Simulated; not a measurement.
# TiSi (model cell, started as CsCl type): a soft mode frozen in, part 2 of 2

Aim: this structure of TiSi (model cell, started as CsCl type) is to be tested for unstable modes, and one is followed downhill.

DFT PBEsol, scalar-relativistic, plane waves, PAW.

So far, highest frequency on the path or at a solved wavevector (cm⁻¹): step 2 (response at finite wavevector) 305. Also lowest frequency on the path (cm⁻¹): step 2 -194.

The structure was built from a prototype and need not be the compound's stable phase.

**4. The mode frozen in, largest atomic shift 0.6 Å**

The atoms are moved along the unstable eigenvector, the largest shift by 0.6 Å, with the cell fixed.

The input, input.yaml:

```yaml
crystal:
  lattice:
    - [3.0785452698, 0.0, 0.0]
    - [0.0, 3.0785452698, -3.0785452698]
    - [0.0, 6.1570905396, 6.1570905396]
  atoms:
    - { symbol: Ti, position: [0.0, 0.5, 0.25] }
    - { symbol: Ti, position: [0.0, -0.1271354108, 0.5] }
    - { symbol: Ti, position: [0.0, 0.5, 0.75] }
    - { symbol: Ti, position: [0.0, 0.1271354108, 0.0] }
    - { symbol: Si, position: [0.5, 0.0, 0.25] }
    - { symbol: Si, position: [0.5, 0.3621868345, 0.5] }
    - { symbol: Si, position: [0.5, 0.0, 0.75] }
    - { symbol: Si, position: [0.5, 0.6378131655, 0.0] }
kpoints:
  mp_grid: { grid: [10, 8, 4] }
hamiltonian:
  xc: pbesol
scf:
  occupations: { method: methfessel_paxton, width: 0.15 }
output:
  forces: true
  stress: true
  eigenvalues: true
```

Run with:

```sh
dft run input.yaml --threads 4 --pin off --max-ram 7168MiB --backend cpu --events-out ev --progress --plain --runs-dir out
```

Numbers of over 12 decimals in the logs are rounded to 6 here.

Log:

```text
[...]
Crystal: 8 atoms, lattice volume = 116.707 Å³
Basis set: ecut = 420 eV, 2253 PW (Γ), exchange–correlation on 48×60×120 points (8 copies of the dense FFT grid, shifted against one another)
Bands: 40, of which v1, the nominal top of the filled ones, is band 32 counted from 1 (31 counted from 0)
Symmetry: 8 space group operations
[...]
k-points: 90 of 320
[...]
k-point 0: bands = [... 28 lower, 11.9515, 13.1265, 13.1803, 13.8523, 13.9068, 13.9075, 13.9402, 14.0847, ... 4 higher]
  k-point 1: bands = [... 28 lower, 12.3897, 13.0473, 13.1622, 13.6674, 13.7908, 13.8758, 13.9986, 14.2420, ... 4 higher]
  k-point 2: bands = [... 28 lower, 12.8966, 12.8966, 13.2202, 13.2202, 13.7933, 13.7933, 14.1791, 14.1791, ... 4 higher]
  k-point 89: bands = [... 28 lower, 12.6375, 12.6375, 12.9805, 12.9805, 13.3271, 13.3271, 13.4437, 13.4437, ... 4 higher]
[key lines of the parts left out:]
SCF converged after 7 iterations
Free energy (F): -12385.398899 eV
Fermi energy:    13.357787 eV
P = ⅓ Tr σ = -1.8165 GPa (-18.165 kbar)
```

Wall time 5.2 s (4 threads of Arm Neoverse V2, shared host); peak memory 0.64 GiB.

This step gave:

| Item | Value |
| --- | --- |
| pressure | -1.817 GPa |
| energy from the undistorted cell | -127.2 meV/atom |

The energy, extrapolated to zero smearing, is -127.17 meV/atom against the undistorted cell.

The run ends at a pressure of -1.82 GPa, with forces up to 0.18 eV/Å.

**5. Energy along the mode, all amplitudes (two of the runs are shown above)**

An imaginary frequency means negative curvature, so the energy should fall and then rise again as anharmonic terms take over.

This step gave:

```
depth at the lowest point sampled  : 127.2 meV/atom
largest atomic shift at that point : 0.6 Å
```

The energy from the parent by largest atomic shift:

```
largest atomic shift (Å)  energy from the parent (meV/atom)
                   0.000                                  0
                   0.040                              -1.78
                   0.080                              -7.03
                   0.140                              -20.1
                   0.220                              -42.8
                   0.320                              -72.7
                   0.450                               -106
                   0.600                               -127
```

Displacement at unit largest shift by atom:

```csv
atom,x (Å),y (Å),z (Å),size
Ti1,0.000,0.000,0.000,0.000
Ti2,0.000,-0.652,0.652,0.922
Ti3,0.000,0.000,0.000,0.000
Ti4,0.000,0.652,-0.652,0.922
Si5,0.000,0.000,0.000,0.000
Si6,0.000,-0.707,0.707,1.000
Si7,0.000,0.000,0.000,0.000
Si8,0.000,0.707,-0.707,1.000
```

The lowest of the steps tried is the last one, at 0.6 Å, 127 meV/atom below the parent; the bottom of the well need not coincide with a step.

**6. Relaxation from the frozen mode**

Starting from the lowest point found, all atoms and the cell are let go, so that strain and other modes of the same symmetry can join in.

Changes to input.yaml since step 4:

```diff
@@ -24 +24,6 @@
   eigenvalues: true
+relax:
+  adjacent_minimum: "off"
+  f_tol: 0.002
+  max_steps: 120
+  cell: { stress_tol: 0.03 }
```

Log:

```text
[...]
Crystal: 8 atoms, lattice volume = 116.707 Å³
Basis set: ecut = 420 eV, 2253 PW (Γ), exchange–correlation on 48×60×120 points (8 copies of the dense FFT grid, shifted against one another)
Bands: 40, of which v1, the nominal top of the filled ones, is band 32 counted from 1 (31 counted from 0)
Symmetry: 8 space group operations
[...]
k-points: 90 of 320
[...]
SCF iter   1: F=—  HF=-12385.406969 eV  |F-HF|=—  |Δ(HF+E_count)|=         —  Δρ=5.37e-3  dr2=3.21e-2  ethr=1.77e-3  ⟨swp⟩=5.6  Hψ=14582  notcnv=0
[...]
SCF iter   7: F=-12385.398899 eV  HF=-12385.398899 eV  |F-HF|=1.92e-9  |Δ(HF+E_count)|=   2.97e-8  S|Δr|=    0.00e0  Δρ=1.74e-6  dr2=3.46e-9  ethr=1.56e-10  ⟨swp⟩=7.4  Hψ=12858  notcnv=0
SCF 1 converged in 7 iterations: F = -12385.398899 eV  dr2 = 3.46e-9
[...]
relax step   1: F+E_penalty+E_count = -12385.39889880 eV  Δ(F+E_penalty+E_count) = +0.000e0 eV  max|allowed force component| = 1.258e-1 eV/Å  Δτ_max = 0.0000 Å  P = -1.817 GPa  Ω = 116.707 Å³  (7 SCF iters, dr2 threshold 1.00e-7 eV, accepted)
Crystal: 8 atoms, lattice volume = 114.033 Å³
Basis set: ecut = 420 eV, 2231 PW (Γ), exchange–correlation on 48×60×120 points (8 copies of the dense FFT grid, shifted against one another)
[...]
SCF iter   6: F=-12385.671416 eV  HF=-12385.671416 eV  |F-HF|=3.77e-8  |Δ(HF+E_count)|=   7.30e-7  S|Δr|=    0.00e0  Δρ=1.10e-5  dr2=1.06e-7  ethr=1.25e-9  ⟨swp⟩=8.1  Hψ=16957  notcnv=0
SCF 2 converged in 6 iterations: F = -12385.671416 eV  dr2 = 1.06e-7
relax step   2: F+E_penalty+E_count = -12385.67141598 eV  Δ(F+E_penalty+E_count) = -2.725e-1 eV  max|allowed force component| = 9.200e-2 eV/Å  Δτ_max = 0.0812 Å  P = +0.049 GPa  Ω = 114.033 Å³  energy of the carried Pulay correction = +4.188e-4 eV  (6 SCF iters, dr2 threshold 8.00e-7 eV, accepted)
Crystal: 8 atoms, lattice volume = 112.744 Å³
Basis set: ecut = 420 eV, 2203 PW (Γ), exchange–correlation on 48×60×120 points (8 copies of the dense FFT grid, shifted against one another)
[...]
SCF iter   6: F=-12385.964228 eV  HF=-12385.964228 eV  |F-HF|=5.17e-8  |Δ(HF+E_count)|=   5.21e-7  S|Δr|=    0.00e0  Δρ=1.09e-5  dr2=1.15e-7  ethr=1.25e-9  ⟨swp⟩=8.3  Hψ=17122  notcnv=0
SCF 3 converged in 6 iterations: F = -12385.964228 eV  dr2 = 1.15e-7
relax step   3: F+E_penalty+E_count = -12385.96422843 eV  Δ(F+E_penalty+E_count) = -2.928e-1 eV  max|allowed force component| = 1.027e-1 eV/Å  Δτ_max = 0.0503 Å  P = +0.383 GPa  Ω = 112.744 Å³  energy of the carried Pulay correction = +6.243e-4 eV  (6 SCF iters, dr2 threshold 8.00e-7 eV, accepted)
[... from here on, the SCF cycles and remarks between the steps are left out ...]
relax step   4: F+E_penalty+E_count = -12385.89496847 eV  Δ(F+E_penalty+E_count) = +6.926e-2 eV  max|allowed force component| = 8.565e-2 eV/Å  Δτ_max = 0.0282 Å  P = +1.318 GPa  Ω = 111.761 Å³  energy of the carried Pulay correction = +7.824e-4 eV  (6 SCF iters, dr2 threshold 8.00e-7 eV, rejected (line search))
relax step   5: F+E_penalty+E_count = -12386.00942890 eV  Δ(F+E_penalty+E_count) = -4.520e-2 eV  max|allowed force component| = 3.954e-3 eV/Å  Δτ_max = 0.0122 Å  P = -0.974 GPa  Ω = 113.526 Å³  energy of the carried Pulay correction = +4.995e-4 eV  (9 SCF iters, accepted)
relax step   6: F+E_penalty+E_count = -12386.01246558 eV  Δ(F+E_penalty+E_count) = -3.037e-3 eV  max|allowed force component| = 4.703e-3 eV/Å  Δτ_max = 0.0017 Å  P = -0.169 GPa  Ω = 112.882 Å³  energy of the carried Pulay correction = +6.023e-4 eV  (4 SCF iters, dr2 threshold 8.00e-7 eV, accepted)
relax step   7: F+E_penalty+E_count = -12386.01258751 eV  Δ(F+E_penalty+E_count) = -1.219e-4 eV  max|allowed force component| = 1.687e-4 eV/Å  Δτ_max = 0.0005 Å  P = -0.004 GPa  Ω = 112.750 Å³  energy of the carried Pulay correction = +6.234e-4 eV  (3 SCF iters, dr2 threshold 1.41e-7 eV, accepted)
relax step   8: F+E_penalty+E_count = -12386.01259628 eV  Δ(F+E_penalty+E_count) = -8.768e-6 eV  max|allowed force component| = 3.094e-4 eV/Å  Δτ_max = 0.0001 Å  P = +0.004 GPa  Ω = 112.739 Å³  energy of the carried Pulay correction = +6.250e-4 eV  (4 SCF iters, dr2 threshold 5.99e-9 eV, accepted)
relax step   9: F+E_penalty+E_count = -12386.01411777 eV  Δ(F+E_penalty+E_count) = -1.521e-3 eV  max|allowed force component| = 3.693e-4 eV/Å  Δτ_max = 0.0000 Å  P = +0.050 GPa  Ω = 112.739 Å³  stress off target by 1.04e-1 GPa  SCF on the basis re-selected at this cell (its energy is not comparable with the rows above)  (6 SCF iters)
relax step  10: F+E_penalty+E_count = -12386.01412619 eV  Δ(F+E_penalty+E_count) = -8.423e-6 eV  max|allowed force component| = 1.660e-4 eV/Å  Δτ_max = 0.0001 Å  P = -0.001 GPa  Ω = 112.774 Å³  energy of the carried Pulay correction = -6.004e-6 eV  (3 SCF iters, dr2 threshold 2.72e-8 eV, accepted)
[...]
SCF iter   5: F=-12386.014132 eV  HF=-12386.014132 eV  |F-HF|=5.46e-12  |Δ(HF+E_count)|=  1.64e-11  S|Δr|=    0.00e0  Δρ=7.25e-8  dr2=5.55e-12  ethr=1.00e-12  ⟨swp⟩=5.4  Hψ=13942  notcnv=0
SCF 11 converged in 5 iterations: F = -12386.014132 eV  dr2 = 5.55e-12
relax step  11: F+E_penalty+E_count = -12386.01413153 eV  Δ(F+E_penalty+E_count) = -5.341e-6 eV  max|allowed force component| = 1.571e-4 eV/Å  Δτ_max = 0.0000 Å  P = -0.000 GPa  Ω = 112.774 Å³  stress off target by 1.68e-3 GPa  SCF on the basis re-selected at this cell (its energy is not comparable with the rows above)  (5 SCF iters)
[...]
SCF converged after 5 iterations
[...]
Free energy (F): -12386.014132 eV
[...]
Internal energy: -12386.014558 eV  (E = F + TS)
E sigma→0 (E₀):  -12386.014238 eV
Entropy (-TS):   0.000427 eV (0.053 meV/atom)
Fermi energy:    14.000825 eV
[...]
--- Forces (eV/Å), atoms counted from 1 ---
  atom   1  Ti     0.00000000     0.00000000     0.00000000
  atom   2  Ti     0.00000000    -0.00015713     0.00015713
  atom   3  Ti     0.00000000     0.00000000    -0.00000000
  atom   4  Ti     0.00000000     0.00015713    -0.00015713
  atom   5  Si    -0.00000000     0.00000000     0.00000000
  atom   6  Si     0.00000000     0.00014660    -0.00014660
  atom   7  Si    -0.00000000    -0.00000000     0.00000000
  atom   8  Si     0.00000000    -0.00014660     0.00014660
  max |Σ_I F_I| component: 7.89e-31 eV/Å
--- Stress (GPa, compression-positive) ---
        0.001047      -0.000000      -0.000000
        0.000000      -0.001138       0.000541
       -0.000000       0.000541      -0.001138
  P = ⅓ Tr σ = -0.0004 GPa (-0.004 kbar)
--- Band table (eV; the first three rows and the last of 90) ---
  k-point 0: bands = [... 28 lower, 12.4569, 13.0964, 13.2495, 13.3849, 14.7779, 14.9327, 15.6432, 15.7189, ... 4 higher]
  k-point 1: bands = [... 28 lower, 12.5983, 12.9995, 13.1903, 13.2531, 14.8669, 14.9941, 15.6350, 15.6798, ... 4 higher]
  k-point 2: bands = [... 28 lower, 12.8841, 12.8841, 13.1214, 13.1214, 15.0051, 15.0051, 15.6379, 15.6379, ... 4 higher]
  k-point 89: bands = [... 28 lower, 13.2498, 13.2498, 13.4838, 13.4838, 13.7175, 13.7175, 13.9317, 13.9317, ... 4 higher]
--- Relaxed structure (9 steps of the walk, 8 accepted, 2 SCFs on fresh bases) ---
  F+E_penalty+E_count = -12386.01413153 eV   max|allowed force component| = 1.571e-4 eV/Å   (the final SCF, on the basis selected at the relaxed cell)
  cell:  # Å, volume = 112.7737 Å³
    - [2.721830, 0, 0]
    - [0, 3.271323, -3.271323]
    - [0, 6.332765, 6.332765]
  atoms:
    - { symbol: Ti, position: [0, 0.5, 0.250000] }
    - { symbol: Ti, position: [0, -0.160473, 0.500000] }
    - { symbol: Ti, position: [0, 0.500000, 0.750000] }
    - { symbol: Ti, position: [0.0, 0.160473, 0.0] }
    - { symbol: Si, position: [0.5, 0.0, 0.25] }
    - { symbol: Si, position: [0.5, 0.337533, 0.500000] }
    - { symbol: Si, position: [0.5, 0.0, 0.750000] }
    - { symbol: Si, position: [0.5, 0.662467, 0.0] }
```

Wall time 62 s (4 threads); peak memory 0.67 GiB.

Step by step:

```csv
step,energy less that of the first step (eV),largest force component (eV/Å),pressure (GPa),volume (Å³)
1,0.0000,0.1258,-1.82,116.71
2,-0.2725,0.0920,0.05,114.03
3,-0.5653,0.1027,0.38,112.74
4,-0.4961,0.0857,1.32,111.76
5,-0.6105,0.0040,-0.97,113.53
6,-0.6136,0.0047,-0.17,112.88
7,-0.6137,0.0002,0.00,112.75
8,-0.6137,0.0003,0.00,112.74
9*,-0.6152,0.0004,0.05,112.74
10,-0.6152,0.0002,0.00,112.77
11*,-0.6152,0.0002,0.00,112.77
```

Relaxation steps marked * repeat the geometry before them on a plane-wave basis chosen anew for their cell, so energy and pressure can jump there. Relaxation step 4 was tried and not accepted.

The run keeps the 8 symmetry operations that it works with, so distortions that break them were not tested.

```
     cell as run  before  after   change
           a (Å)   3.079  2.722  -11.6 %
           b (Å)   4.354  4.626   +6.3 %
           c (Å)   8.707  8.956   +2.9 %
volume (Å³/atom)   14.59  14.10   -3.4 %
```

The atoms that moved most (Å, as changes of fractional coordinates times the final cell):

| atom | dx | dy | dz | length |
| --- | --- | --- | --- | --- |
| Ti2 | 0.000 | -0.109 | 0.109 | 0.154 |
| Ti4 | 0.000 | 0.109 | -0.109 | 0.154 |
| Si8 | 0.000 | 0.081 | -0.081 | 0.114 |
| Si6 | 0.000 | -0.081 | 0.081 | 0.114 |

This step gave:

* pressure: -4.09e-4 GPa
* volume per atom: 14.10 Å³

The distorted start has space group Pmma; the relaxation ends in Pmma.

**7. Modes of the new phase, k-mesh 10×8×4**

A relaxed structure may still be a saddle point, so its zone-centre modes are computed. No field response is asked, since the mesh shows no gap.

The input, input.yaml:

```yaml
crystal:
  lattice:
    - [2.7218302933, 0.0, 0.0]
    - [0.0, 3.2713226769, -3.2713226769]
    - [0.0, 6.332764718, 6.332764718]
  atoms:
    - { symbol: Ti, position: [0.0, 0.5, 0.25] }
    - { symbol: Ti, position: [0.0, -0.1604728824, 0.5] }
    - { symbol: Ti, position: [0.0, 0.5, 0.75] }
    - { symbol: Ti, position: [0.0, 0.1604728824, 0.0] }
    - { symbol: Si, position: [0.5, 0.0, 0.25] }
    - { symbol: Si, position: [0.5, 0.337533422, 0.5] }
    - { symbol: Si, position: [0.5, 0.0, 0.75] }
    - { symbol: Si, position: [0.5, 0.662466578, 0.0] }
kpoints:
  mp_grid: { grid: [10, 8, 4] }
hamiltonian:
  xc: pbesol
scf:
  occupations: { method: methfessel_paxton, width: 0.15 }
output:
  eigenvalues: true
phonons:
  method: dfpt
```

Log:

```text
zone centre: on kpoints.mp_grid the ground state, and the responses unless they are solved on pairs of k-points, stand on 108 of the mesh's 320 k-points, reduced under 2 symmetry operations, with k and −k counted as one. Each operation leaves every solved displacement unchanged or reverses it
[...]
Crystal: 8 atoms, lattice volume = 112.774 Å³
Basis set: ecut = 420 eV, 2199 PW (Γ), exchange–correlation on 40×64×120 points (8 copies of the dense FFT grid, shifted against one another)
Bands: 40, of which v1, the nominal top of the filled ones, is band 32 counted from 1 (31 counted from 0)
Symmetry: 8 space group operations
k-points: 108 of 320 (irreducible under 2 space group operations, time reversal used)
[...]
SCF iter   1: F=—  HF=-12386.023713 eV  |F-HF|=—  |Δ(HF+E_count)|=         —  Δρ=6.00e-3  dr2=3.70e-2  ethr=1.77e-3  ⟨swp⟩=5.9  Hψ=17648  notcnv=0
[...]
SCF iter   9: F=-12386.014132 eV  HF=-12386.014132 eV  |F-HF|=3.64e-12  |Δ(HF+E_count)|=  1.82e-11  S|Δr|=    0.00e0  Δρ=5.89e-8  dr2=3.12e-12  ethr=1.00e-12  ⟨swp⟩=7.4  Hψ=19263  notcnv=0
SCF 1 converged in 9 iterations: F = -12386.014132 eV  dr2 = 3.12e-12
[...]
DFPT response loops at Γ: preconditioner auto → Kerker (q_TF=auto, 2.482 Å⁻¹) (partly filled bands, converged f_vac=0.000); β = 1.00, the filter's whole step (`scf.mixing.beta` (0.50) is not read by the response loops under this deck's `scf.mixing.preconditioner`; to damp them name `kerker` or `kerker_dos`, under which they read `scf.mixing.beta`, and type it under 1.00, their step now; both keys bind the ground state too); Broyden in place of MSR1
SCF converged after 9 iterations
[...]
Free energy (F): -12386.014132 eV
[...]
Internal energy: -12386.014558 eV  (E = F + TS)
E sigma→0 (E₀):  -12386.014238 eV
Entropy (-TS):   0.000427 eV (0.053 meV/atom)
Fermi energy:    14.000825 eV
[...]
--- Band table (eV; the first three rows and the last of 108) ---
  k-point 0: bands = [... 28 lower, 12.4569, 13.0964, 13.2495, 13.3849, 14.7779, 14.9327, 15.6432, 15.7189, ... 4 higher]
  k-point 1: bands = [... 28 lower, 12.5983, 12.9995, 13.1903, 13.2531, 14.8669, 14.9941, 15.6350, 15.6798, ... 4 higher]
  k-point 2: bands = [... 28 lower, 12.8841, 12.8841, 13.1214, 13.1214, 15.0051, 15.0051, 15.6379, 15.6379, ... 4 higher]
  k-point 107: bands = [... 28 lower, 13.2498, 13.2498, 13.4838, 13.4838, 13.7175, 13.7175, 13.9317, 13.9317, ... 4 higher]
--- Phonons (Γ-DFPT): 10 representative perturbations + reference, on 108 of 320 k-points (Σ response iterations 30) ---
  k mesh reduced under 2 symmetry operations, with k and −k counted as one. Each operation leaves every solved displacement unchanged or reverses it
  ASR residual: 3.148e-5 → 0.000e0 eV/Å²; symmetrization residual: 3.181e-6 eV/Å²
  ASR residual per site (eV/Å²): 1.90e-5 3.15e-5 1.90e-5 3.15e-5 1.82e-5 9.81e-6 1.82e-5 9.81e-6
  Γ frequencies (cm⁻¹): -128.67 0.00 0.00 0.00 27.16 71.42 91.53 110.00 127.02 194.89 202.84 215.74 224.63 225.92 231.53 233.45 236.39 243.54 259.58 326.01 343.39 352.52 355.97 382.55
  non-analytic LO–TO correction: not included (Born effective charges unavailable; polar crystals: no LO–TO splitting at Γ)
```

Elapsed: 2.1 min, on 4 threads; peak memory 2 GiB; 7.9 min of CPU time.

This step gave:

```
sum-rule residual before enforcement                    : 3.15e-5 eV/Å²
point group                                             : mmm
highest optical mode at the zone centre (no LO-TO term) : 382.6 cm⁻¹
lowest optical zone-centre mode                         : -128.7 cm⁻¹
```

Patterns of degenerate modes are one choice out of their space. The modes at Γ (shares of kinetic energy by element, %) (negative means imaginary):

```
mode  frequency (cm⁻¹)  symmetry  Ti %  Si %
   1            -128.7       B3u    65    35
   2               0.0  acoustic    63    37
   3               0.0  acoustic    63    37
   4               0.0  acoustic    63    37
   5              27.2       B3g    90    10
   6              71.4        Au    82    18
   7              91.5       B2u   100     0
   8             110.0       B1u    67    33
   9             127.0        Ag    64    36
  10             194.9       B3u    49    51
  11             202.8       B2g    96     4
  12             215.7       B2u     7    93
  13             224.6       B3g    10    90
  14             225.9        Au    18    82
  15             231.5       B1u    50    50
  16             233.4       B2u    31    69
  17             236.4       B3u    37    63
  18             243.5       B1u    55    45
  19             259.6       B2g     4    96
  20             326.0       B3u    40    60
  21             343.4       B1u    28    72
  22             352.5       B1u    37    63
  23             356.0        Ag    36    64
  24             382.6       B3u    46    54
```

Displacements in mode 1 (-128.7 cm⁻¹), the largest set to 1:
```
Ti1  0.00 -0.39  1.00
Ti2  0.00 -0.32 -0.32
Ti3  0.00  1.00 -0.39
Ti4  0.00 -0.32 -0.32
Si5  0.00 -0.92  0.10
Si6  0.00  0.43  0.43
Si7  0.00  0.10 -0.92
Si8  0.00  0.43  0.43
```

Displacements in mode 7 (91.5 cm⁻¹), the largest set to 1:
```
Ti1 -0.93  0.00  0.00
Ti2  1.00  0.00  0.00
Ti3 -0.93  0.00  0.00
Ti4  1.00  0.00  0.00
Si5 -0.10  0.00  0.00
Si6 -0.01  0.00  0.00
Si7 -0.10  0.00  0.00
Si8 -0.01  0.00  0.00
```

Before it was imposed, the acoustic sum rule was missed by 3.1e-5 eV/Å². Small misses are needed for a sound result but don't prove that mesh and cutoff are converged. The lowest optical mode is imaginary, 128.7i cm⁻¹, so the energy falls along it.

**8. Outcome**

| Property | Result |
| --- | --- |
| unstable mode of the parent | q = (0, 0.25, 0.25), 194i cm⁻¹ |
| depth at the lowest point sampled | 127 meV/atom |
| largest atomic shift at that point | 0.6 Å |
| space group reached (within 0.01 Å) | Pmma |
| energy gained over the parent (first relaxation, on the mesh of the frozen mode) | 204 meV/atom |
| volume per atom, phase reached | 14.1 Å³ |
| lowest optical zone-centre mode, phase reached | -129 cm⁻¹ |
| highest optical mode at the zone centre (no LO-TO term), phase reached | 383 cm⁻¹ |

What this shows: Along this mode the structure falls into Pmma, 204 meV/atom below the parent. At the parent's cell the well is 127.2 meV/atom deep on the steps tried, with its lowest point at a shift of 0.6 Å. That is the last step tried, so the steps alone don't bracket the bottom of the well. Relaxing atoms and cell changes the gain by +77.01 meV/atom against the lowest step (energies at zero smearing). The new phase still has an imaginary mode at the zone centre of its cell, so it is a saddle point on the way to a lower structure. Of the 4 patterns followed to their end from this parent, this one ends 66.0 meV/atom above the lowest, Cmmm. Each path keeps the symmetry of its pattern, so a lower phase may lie along a pattern not tried. With no gap, or one that is small against the smearing, the frequencies hang on the k mesh and the smearing, most of all near Kohn anomalies. The starting cell was built on a prototype and not taken from a measurement, so the phase need not exist.

[Logs are printed without paths, hosts, clocks, repeated set-up lines and the standing remarks that a program may print on its own settings, such as how far it seeks lower states.]

[Hosts, paths, dates, database ids (printed as entryN), source tags and the programs' standing remarks are cut or masked in the printed files.]
